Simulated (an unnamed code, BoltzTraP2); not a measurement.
# Strain and the band edges of KCuBr2 (invented, CuAu-ordered zincblende type)

Wanted: volume and shear deformation potentials of KCuBr2 (invented, CuAu-ordered zincblende type), with elastic constants from the same runs. The cell was relaxed beforehand at this level; its volume lies 12.2 % under that of the starting entry.

Main program and level: unnamed code; DFT PBEsol, scalar-relativistic, plane waves, PAW.

## (1) The structure

It takes space group P-4m2 (No. 115, tetragonal). Conventional cell: a = 4.324 Å, b = 4.324 Å, c = 6.797 Å, α = 90.00°, β = 90.00°, γ = 90.00°. K has 4 Br at 3.10 Å nearest. Cu has 4 Br at 2.46 Å nearest. Nearest to Br lie 2 Cu at 2.46 Å and 2 K at 3.10 Å. Farther neighbours and most contacts between anions are not listed.

## (2) Tight relaxation

The runs that follow take small differences, which need a base closer to rest than an ordinary relaxation gives.

Input file input.yaml:

```yaml
crystal:
  lattice:
    - [4.3243106057, 0.0, 0.0]
    - [0.0, 4.3243106057, 0.0]
    - [0.0, 0.0, 6.7970627672]
  atoms:
    - { symbol: K, position: [0.0, 0.0, 0.0] }
    - { symbol: Cu, position: [0.5, 0.5, 0.5] }
    - { symbol: Br, position: [0.0, 0.5, 0.3265512753] }
    - { symbol: Br, position: [0.5, 0.0, 0.6734487247] }
kpoints:
  mp_grid: { grid: [6, 6, 4] }
hamiltonian:
  xc: pbesol
scf:
  occupations: { method: fixed }
output:
  forces: true
  stress: true
  eigenvalues: true
  write_density: true
  write_potential: true
  elf: true
  volumetric_format: npy
relax:
  adjacent_minimum: "off"
  f_tol: 0.001
  max_steps: 60
  cell: { stress_tol: 0.01 }
```

Launch:

```bash
$ dft run input.yaml --threads 2 --pin off --max-ram 5120MiB --backend cpu --events-out ev --progress --plain --runs-dir out
```

Numbers of over 12 decimals in the logs are rounded to 6 here.

Log:

```text
Engine: dft, aarch64-unknown-linux-gnu
Pseudopotentials: kind: paw
Pseudopotential: K, paw, valence charge 9, recommended cutoff 420 eV (normal), K.paw
Pseudopotential: Cu, paw, valence charge 19, recommended cutoff 420 eV (normal), Cu.paw
Pseudopotential: Br, paw, valence charge 7, recommended cutoff 420 eV (normal), Br.paw
Functional definition: PBEsol
  exchange = pbesol_x
[...]
F+E_penalty+E_count = -13581.19007397 eV   max|allowed force component| = 1.567e-4 eV/Å   (the final SCF, on the basis selected at the relaxed cell)
  cell:  # Å, volume = 127.1028 Å³
    - [4.3243106057, 0.0, 0.0]
    - [0.0, 4.3243106057, 0.0]
    - [0.0, 0.0, 6.7970627672]
  atoms:
    - { symbol: K, position: [0.0, 0.0, 0.0] }
    - { symbol: Cu, position: [0.5, 0.5, 0.500000] }
    - { symbol: Br, position: [0.0, 0.5, 0.3265512753] }
    - { symbol: Br, position: [0.5, 0.0, 0.673449] }
[key lines of the parts left out:]
SCF converged after 8 iterations
Free energy (F): -13581.190074 eV
Fermi energy:    3.854492 eV
P = ⅓ Tr σ = 0.0032 GPa (0.032 kbar)
```

Wall time 10 s (2 threads of Arm Neoverse V2, shared host); peak memory 0.4 GiB.

Little changed from the start: no atom moved by 0.005 Å and no cell edge by 0.1 %.

This step gave:

```yaml
free_energy: -13581.1901 eV
pressure: 0.003175 GPa
energy_per_atom: -3395.2975 eV
volume_per_atom: 31.78 Å³
vbm_k: 0, 0.1667, 0
cbm_k: 0, 0, 0
gap_on_the_ground_state_mesh: 1.250 eV
direct_gap_on_the_ground_state_mesh: 1.257 eV
```

## (3) Curvature at the band edges

The curvature is taken from levels at small steps around each extremum, in 13 directions and at two step lengths.

input.yaml, the sections that differ from step 2:

```yaml
scf:
  occupations: { method: gaussian, width: 0.01 }
  n_extra_bands: 10
output:
  eigenvalues: true
  eigenstates:
    kpoints:
      - [0.0, 0.0, 0.0]
      - [0.005505883, 0.0, 0.0]
      - [0.0, 0.005505883, 0.0]
      - [0.0, 0.0, 0.008654289]
      - [0.003893247, 0.003893247, 0.0]
      - [0.003893247, -0.003893247, 0.0]
      - [0.003893247, 0.0, 0.006119507]
      - [0.003893247, 0.0, -0.006119507]
      [... 151 more points cut here ...]
checkpoint:
  read: start.run
  write: ck
  compress: false
  write_wavefunctions: false
  write_every: 100000
# crystal, kpoints, hamiltonian: as in step 2
# relax: removed
```

Log:

```text
Warning: checkpoint.read: basis.xc_grid differs: saved 2, current 1 (points along each axis for each point of the dense box; where the key is left out runs that use forces, runs that use the stress, dielectric runs by a finite field, finite-displacement phonons, runs of phonons.displacement_patterns under a GGA or a meta-GGA, phonons by method: dfpt, dielectric runs by the response, runs on support functions, runs on [...]
[...]
--- Band table (eV; the first three rows and the last of 30) ---
  k-point 0: bands = [... 17 lower, 2.9858, 3.8174, 3.8174, 3.8475, 5.1049, 7.0367, 8.5300, 8.9158, ... 6 higher]
  k-point 1: bands = [... 17 lower, 2.9773, 3.7447, 3.8306, 3.8306, 5.6076, 7.1777, 8.3615, 8.8145, ... 6 higher]
  k-point 2: bands = [... 17 lower, 2.9693, 3.6795, 3.8439, 3.8439, 6.4249, 6.8821, 8.1928, 8.9605, ... 6 higher]
  k-point 29: bands = [... 17 lower, 2.8110, 2.8110, 3.2255, 3.3762, 8.1850, 8.1850, 8.2945, 9.5987, ... 6 higher]
[key lines of the parts left out:]
SCF converged after 3 iterations
Free energy (F): -13581.190280 eV
Fermi energy:    4.479809 eV
```

The job ended after 25 s (2 threads; peak memory 0.55 GiB).

This step gave:

* free energy: -13581.1903 eV
* energy per atom: -3395.2976 eV
* gap: 1.209 eV
* least direct gap at the extrema: 1.257 eV

Principal masses from central differences at 0.008 and 0.03 1/Å; none where several bands meet, where no mass tensor could be fitted or where the gap at the point is too small for a parabola. Band extrema:

| band | point | k1 | k2 | k3 | valleys in the zone | degeneracy | E - E_VBM (eV) | direct gap there (eV) | m1 (m_e) | m2 (m_e) | m3 (m_e) | DOS mass of one valley (m_e) | conductivity mass (m_e) | non-parabolicity (1/eV) |
| --- | --- | --- | --- | --- | --- | --- | --- | --- | --- | --- | --- | --- | --- | --- |
| conduction | Γ | 0 | 0 | 0 | 1 | 1 | 1.209 | 1.257 | 0.305 | 0.305 | 0.342 | 0.317 | 0.316 | - |
| valence | Γ-M 0.16 | 0.0807 | 0.0807 | 0 | 4 | 1 | 0 | 1.518 | 1.72 | 1.81 | 4.05 | 2.33 | 2.17 | - |
| valence | A | -0.5 | -0.5 | -0.5 | 1 | 1 | -0.5202 | 4.809 | 6.25 | 9.74 | 9.74 | 8.4 | 8.21 | - |

The refined gap is 1.209 eV, 41 meV under the value on the ground-state mesh, which misses an extremum.

## (4) Strained cell: uniform, +0.5 %

Uniform scaling of the cell gives the volume potentials and the stiffness against it.

The cell differs from the one that the last finished run ended in (a 4.324 → 4.346 Å, b 4.324 → 4.346 Å, c 6.797 → 6.831 Å).

Input file input.yaml:

```yaml
crystal:
  lattice:
    - [4.3459321587, 0.0, 0.0]
    - [0.0, 4.3459321587, 0.0]
    - [0.0, 0.0, 6.831048081]
  atoms:
    - { symbol: K, position: [0.0, 0.0, 0.0] }
    - { symbol: Cu, position: [0.5, 0.5, 0.5] }
    - { symbol: Br, position: [0.0, 0.5, 0.3265512753] }
    - { symbol: Br, position: [0.5, 0.0, 0.6734487247] }
kpoints:
  mp_grid: { grid: [6, 6, 4] }
hamiltonian:
  xc: pbesol
scf:
  occupations: { method: gaussian, width: 0.01 }
  n_extra_bands: 7
output:
  forces: true
  stress: true
  eigenvalues: true
  eigenstates:
    kpoints:
      - [0.0, 0.0, 0.0]
      - [-0.080713745, -0.080713745, 0.0]
      - [-0.080713745, 0.080713745, 0.0]
  write_potential: true
  volumetric_format: npy
relax:
  adjacent_minimum: "off"
  f_tol: 0.002
  max_steps: 30
```

Log:

```text
[...]
k-point 29: bands = [... 17 lower, 2.7180, 2.7180, 3.1322, 3.2697, 8.0666, 8.0666, 8.1616, 9.4314, ... 3 higher]
--- Relaxed structure (3 steps of the walk, 3 accepted, 0 SCFs on fresh bases) ---
  F+E_penalty+E_count = -13581.18798717 eV   max|allowed force component| = 2.569e-5 eV/Å
  atoms:
    - { symbol: K, position: [0, 0.0, 0] }
    - { symbol: Cu, position: [0.5, 0.5, 0.5] }
    - { symbol: Br, position: [0, 0.5, 0.327325] }
    - { symbol: Br, position: [0.5, 0.0, 0.672675] }
[key lines of the parts left out:]
SCF converged after 5 iterations
Free energy (F): -13581.187987 eV
Fermi energy:    4.350387 eV
P = ⅓ Tr σ = -0.3476 GPa (-3.476 kbar)
```

It took 14 s on 2 threads; peak memory 0.41 GiB.

Relaxation path:

| step | energy less that of the first step (eV) | largest force component (eV/Å) |
| --- | --- | --- |
| 1 | 0.0000 | 0.0256 |
| 2 | -0.0001 | 0.0054 |
| 3 | -0.0001 | 0.0000 |

Forces are held to the 8 operations that the run works with; a distortion that breaks them can't arise in this run.

The relaxed structure:

```
K Cu Br
1.0
     4.34593    0.00000    0.00000
     0.00000    4.34593    0.00000
     0.00000    0.00000    6.83105
K Cu Br
1 1 2
Cartesian
  0.0000 0.0000 0.0000
  2.1730 2.1730 3.4155
  0.0000 2.1730 2.2360
  2.1730 0.0000 4.5951
```

From the run's Fermi level; bands 1 to 21 are filled. Levels at the listed points:

| k1 | k2 | k3 | band 19 (eV) | band 20 (eV) | band 21 (eV) | band 22 (eV) | band 23 (eV) | band 24 (eV) |
| --- | --- | --- | --- | --- | --- | --- | --- | --- |
| 0 | 0 | 0 | -0.6525 | -0.6525 | -0.6229 | 0.6126 | 2.582 | 4.027 |
| -0.0807 | -0.0807 | 0 | -0.8042 | -0.7489 | -0.5719 | 0.9179 | 2.78 | 4.149 |
| -0.0807 | 0.0807 | 0 | -0.8042 | -0.7489 | -0.5719 | 0.9179 | 2.78 | 4.149 |

The pressure is -0.35 GPa.

## (5) Strained cell: uniform, -0.5 %

The same strain reversed: the difference of the two runs gives the linear term.

The cell differs from the one that the last finished run ended in (a 4.346 → 4.303 Å, b 4.346 → 4.303 Å, c 6.831 → 6.763 Å).

Edit input.yaml of step 4 so:

```diff
@@ -2,5 +2,5 @@
   lattice:
-    - [4.3459321587, 0.0, 0.0]
-    - [0.0, 4.3459321587, 0.0]
-    - [0.0, 0.0, 6.831048081]
+    - [4.3026890527, 0.0, 0.0]
+    - [0.0, 4.3026890527, 0.0]
+    - [0.0, 0.0, 6.7630774534]
   atoms:
```

Log:

```text
[...]
Crystal: 4 atoms, lattice volume = 125.206 Å³
Basis set: ecut = 420 eV, 2471 PW (Γ), exchange–correlation on 60×60×96 points (8 copies of the dense FFT grid, shifted against one another)
Bands: 28, of which v1, the nominal top of the filled ones, is band 21 counted from 1 (20 counted from 0)
Symmetry: 8 space group operations
[...]
k-point 29: bands = [... 17 lower, 2.9054, 2.9054, 3.3202, 3.4847, 8.3029, 8.3029, 8.4296, 9.7685, ... 3 higher]
--- Relaxed structure (3 steps of the walk, 3 accepted, 0 SCFs on fresh bases) ---
  F+E_penalty+E_count = -13581.18783163 eV   max|allowed force component| = 7.339e-6 eV/Å
  atoms:
    - { symbol: K, position: [0, 0.0, 0.0] }
    - { symbol: Cu, position: [0.5, 0.5, 0.5] }
    - { symbol: Br, position: [0, 0.5, 0.325776] }
    - { symbol: Br, position: [0.5, 0.0, 0.674224] }
[key lines of the parts left out:]
SCF converged after 5 iterations
Free energy (F): -13581.187832 eV
Fermi energy:    4.611119 eV
P = ⅓ Tr σ = 0.3823 GPa (3.823 kbar)
```

Run time: 14 s. Hardware: 2 threads; peak memory 0.4 GiB; 27 s of CPU time.

The steps of the relaxation:

| step | energy less that of the first step (eV) | largest force component (eV/Å) |
| --- | --- | --- |
| 1 | 0.0000 | 0.0279 |
| 2 | -0.0001 | 0.0054 |
| 3 | -0.0001 | 0.0000 |

Forces are held to the 8 operations that the run works with; a distortion that breaks them can't arise in this run.

The relaxed structure:

```
K Cu Br
1.0
     4.30269    0.00000    0.00000
     0.00000    4.30269    0.00000
     0.00000    0.00000    6.76308
K Cu Br
1 1 2
Cartesian
  0.0000 0.0000 0.0000
  2.1513 2.1513 3.3815
  0.0000 2.1513 2.2033
  2.1513 0.0000 4.5598
```

From the run's Fermi level; bands 1 to 21 are filled. Levels at the listed points:

| k1 | k2 | k3 | band 19 (eV) | band 20 (eV) | band 21 (eV) | band 22 (eV) | band 23 (eV) | band 24 (eV) |
| --- | --- | --- | --- | --- | --- | --- | --- | --- |
| 0 | 0 | 0 | -0.6719 | -0.6719 | -0.6413 | 0.6375 | 2.53 | 4.067 |
| -0.0807 | -0.0807 | 0 | -0.8275 | -0.7718 | -0.5948 | 0.9509 | 2.74 | 4.234 |
| -0.0807 | 0.0807 | 0 | -0.8275 | -0.7718 | -0.5948 | 0.9509 | 2.74 | 4.234 |

The pressure is 0.38 GPa.

## (6) Strained cell: along x, +0.5 %

A stretch along x gives the potentials and stresses for that axis.

The cell differs from the one that the last finished run ended in (a 4.303 → 4.346 Å, b 4.303 → 4.324 Å, c 6.763 → 6.797 Å).

Edit input.yaml of step 5 so:

```diff
@@ -2,5 +2,5 @@
   lattice:
-    - [4.3026890527, 0.0, 0.0]
-    - [0.0, 4.3026890527, 0.0]
-    - [0.0, 0.0, 6.7630774534]
+    - [4.3459321587, 0.0, 0.0]
+    - [0.0, 4.3243106057, 0.0]
+    - [0.0, 0.0, 6.7970627672]
   atoms:
```

Log:

```text
[...]
Crystal: 4 atoms, lattice volume = 127.738 Å³
Basis set: ecut = 420 eV, 2515 PW (Γ), exchange–correlation on 60×60×96 points (8 copies of the dense FFT grid, shifted against one another)
Bands: 28, of which v1, the nominal top of the filled ones, is band 21 counted from 1 (20 counted from 0)
Symmetry: 4 space group operations
[...]
k-point 47: bands = [... 17 lower, 2.7750, 2.7772, 3.1938, 3.3380, 8.1443, 8.1509, 8.2571, 9.5513, ... 3 higher]
--- Relaxed structure (4 steps of the walk, 4 accepted, 0 SCFs on fresh bases) ---
  F+E_penalty+E_count = -13581.18974912 eV   max|allowed force component| = 1.445e-4 eV/Å
  atoms:
    - { symbol: K, position: [0, 0, -0.000355268] }
    - { symbol: Cu, position: [0.5, 0.500000, 0.499597] }
    - { symbol: Br, position: [0, 0.500000, 0.327333] }
    - { symbol: Br, position: [0.5, 0, 0.673425] }
[key lines of the parts left out:]
SCF converged after 5 iterations
Free energy (F): -13581.189749 eV
Fermi energy:    4.435710 eV
P = ⅓ Tr σ = -0.1096 GPa (-1.096 kbar)
```

Run time: 28 s. Hardware: 2 threads; peak memory 0.44 GiB; 56 s of CPU time.

Step by step:

| step | energy less that of the first step (eV) | largest force component (eV/Å) |
| --- | --- | --- |
| 1 | 0.0000 | 0.0242 |
| 2 | -0.0001 | 0.0088 |
| 3 | -0.0001 | 0.0048 |
| 4 | -0.0001 | 0.0001 |

Forces are held to the 4 operations that the run works with; a distortion that breaks them can't arise in this run.

The relaxed structure:

```xyz
4
Lattice="4.3459 0.0000 0.0000 0.0000 4.3243 0.0000 0.0000 0.0000 6.7971" Properties=species:S:1:pos:R:3 pbc="T T T"
K     0.0000    0.0000   -0.0024
Cu    2.1730    2.1622    3.3958
Br    0.0000    2.1622    2.2249
Br    2.1730    0.0000    4.5773
```

From the run's Fermi level; bands 1 to 21 are filled. Levels at the listed points:

| k1 | k2 | k3 | band 19 (eV) | band 20 (eV) | band 21 (eV) | band 22 (eV) | band 23 (eV) | band 24 (eV) |
| --- | --- | --- | --- | --- | --- | --- | --- | --- |
| 0 | 0 | 0 | -0.6682 | -0.6582 | -0.6313 | 0.6204 | 2.564 | 4.035 |
| -0.0807 | -0.0807 | 0 | -0.8172 | -0.7603 | -0.5806 | 0.928 | 2.765 | 4.173 |
| -0.0807 | 0.0807 | 0 | -0.8172 | -0.7603 | -0.5806 | 0.928 | 2.765 | 4.173 |

## (7) Strained cell: along x, -0.5 %

The opposite sign, so that central differences cancel the even orders.

The cell differs from the one that the last finished run ended in (a 4.346 → 4.303 Å).

Edit input.yaml of step 6 so:

```diff
@@ -2,3 +2,3 @@
   lattice:
-    - [4.3459321587, 0.0, 0.0]
+    - [4.3026890527, 0.0, 0.0]
     - [0.0, 4.3243106057, 0.0]
```

Log:

```text
[...]
Crystal: 4 atoms, lattice volume = 126.467 Å³
Basis set: ecut = 420 eV, 2499 PW (Γ), exchange–correlation on 60×60×96 points (8 copies of the dense FFT grid, shifted against one another)
Bands: 28, of which v1, the nominal top of the filled ones, is band 21 counted from 1 (20 counted from 0)
Symmetry: 4 space group operations
[...]
--- Relaxed structure (4 steps of the walk, 4 accepted, 0 SCFs on fresh bases) ---
  F+E_penalty+E_count = -13581.18971897 eV   max|allowed force component| = 1.523e-4 eV/Å
  atoms:
    - { symbol: K, position: [0, 0.0, 0.000352436] }
    - { symbol: Cu, position: [0.5, 0.5, 0.500446] }
    - { symbol: Br, position: [-2.124836563997594e-19, 0.5, 0.325744] }
    - { symbol: Br, position: [0.5, 0.0, 0.673458] }
[key lines of the parts left out:]
SCF converged after 5 iterations
Free energy (F): -13581.189719 eV
Fermi energy:    4.524322 eV
P = ⅓ Tr σ = 0.1185 GPa (1.185 kbar)
```

It took 28 s on 2 threads; peak memory 0.44 GiB.

Step by step:

| step | energy less that of the first step (eV) | largest force component (eV/Å) |
| --- | --- | --- |
| 1 | 0.0000 | 0.0262 |
| 2 | -0.0001 | 0.0096 |
| 3 | -0.0001 | 0.0053 |
| 4 | -0.0001 | 0.0002 |

The run keeps the 4 symmetry operations that it works with, so distortions that break them were not tested.

The relaxed structure:

```
K Cu Br
1.0
     4.30269    0.00000    0.00000
     0.00000    4.32431    0.00000
     0.00000    0.00000    6.79706
K Cu Br
1 1 2
Direct
  0.00000 0.00000 0.00035
  0.50000 0.50000 0.50045
  0.00000 0.50000 0.32574
  0.50000 0.00000 0.67346
```

From the run's Fermi level; bands 1 to 21 are filled. Levels at the listed points:

| k1 | k2 | k3 | band 19 (eV) | band 20 (eV) | band 21 (eV) | band 22 (eV) | band 23 (eV) | band 24 (eV) |
| --- | --- | --- | --- | --- | --- | --- | --- | --- |
| 0 | 0 | 0 | -0.6668 | -0.6568 | -0.6338 | 0.6282 | 2.547 | 4.065 |
| -0.0807 | -0.0807 | 0 | -0.8162 | -0.76 | -0.5868 | 0.9394 | 2.755 | 4.215 |
| -0.0807 | 0.0807 | 0 | -0.8162 | -0.76 | -0.5868 | 0.9394 | 2.755 | 4.215 |

First to last step the energy falls by 0.000 eV; the largest move, 0.005 Å, is that of Br3.

## (8) Strained cell: along z, +0.5 %

A stretch along z gives the potentials and stresses for that axis.

The cell differs from the one that the last finished run ended in (a 4.303 → 4.324 Å, c 6.797 → 6.831 Å).

Edit input.yaml of step 7 so:

```diff
@@ -2,5 +2,5 @@
   lattice:
-    - [4.3026890527, 0.0, 0.0]
+    - [4.3243106057, 0.0, 0.0]
     - [0.0, 4.3243106057, 0.0]
-    - [0.0, 0.0, 6.7970627672]
+    - [0.0, 0.0, 6.831048081]
   atoms:
```

Log:

```text
[...]
Crystal: 4 atoms, lattice volume = 127.738 Å³
Basis set: ecut = 420 eV, 2503 PW (Γ), exchange–correlation on 60×60×96 points (8 copies of the dense FFT grid, shifted against one another)
Bands: 28, of which v1, the nominal top of the filled ones, is band 21 counted from 1 (20 counted from 0)
Symmetry: 8 space group operations
[...]
k-point 29: bands = [... 17 lower, 2.7874, 2.7874, 3.1955, 3.3455, 8.1384, 8.1384, 8.2352, 9.5268, ... 3 higher]
--- Relaxed structure (2 steps of the walk, 2 accepted, 0 SCFs on fresh bases) ---
  F+E_penalty+E_count = -13581.18972821 eV   max|allowed force component| = 1.350e-3 eV/Å
  atoms:
    - { symbol: K, position: [0.0, 0.0, 0.0] }
    - { symbol: Cu, position: [0.5, 0.5, 0.500000] }
    - { symbol: Br, position: [0.0, 0.5, 0.3265512753] }
    - { symbol: Br, position: [0.5, 0.0, 0.673449] }
[key lines of the parts left out:]
SCF converged after 4 iterations
Free energy (F): -13581.189728 eV
Fermi energy:    4.438271 eV
P = ⅓ Tr σ = -0.1305 GPa (-1.305 kbar)
```

Elapsed: 9.4 s, on 2 threads; peak memory 0.4 GiB.

(Part 1 of 2 ends here.)

[Launcher and loader lines and one remark on files are left out of these logs.]

[Logs are printed without paths, hosts, clocks, repeated set-up lines and the standing remarks that a program may print on its own settings, such as how far it seeks lower states.]

[Hosts, paths, dates, database ids (printed as entryN), source tags and the programs' standing remarks are cut or masked in the printed files.]
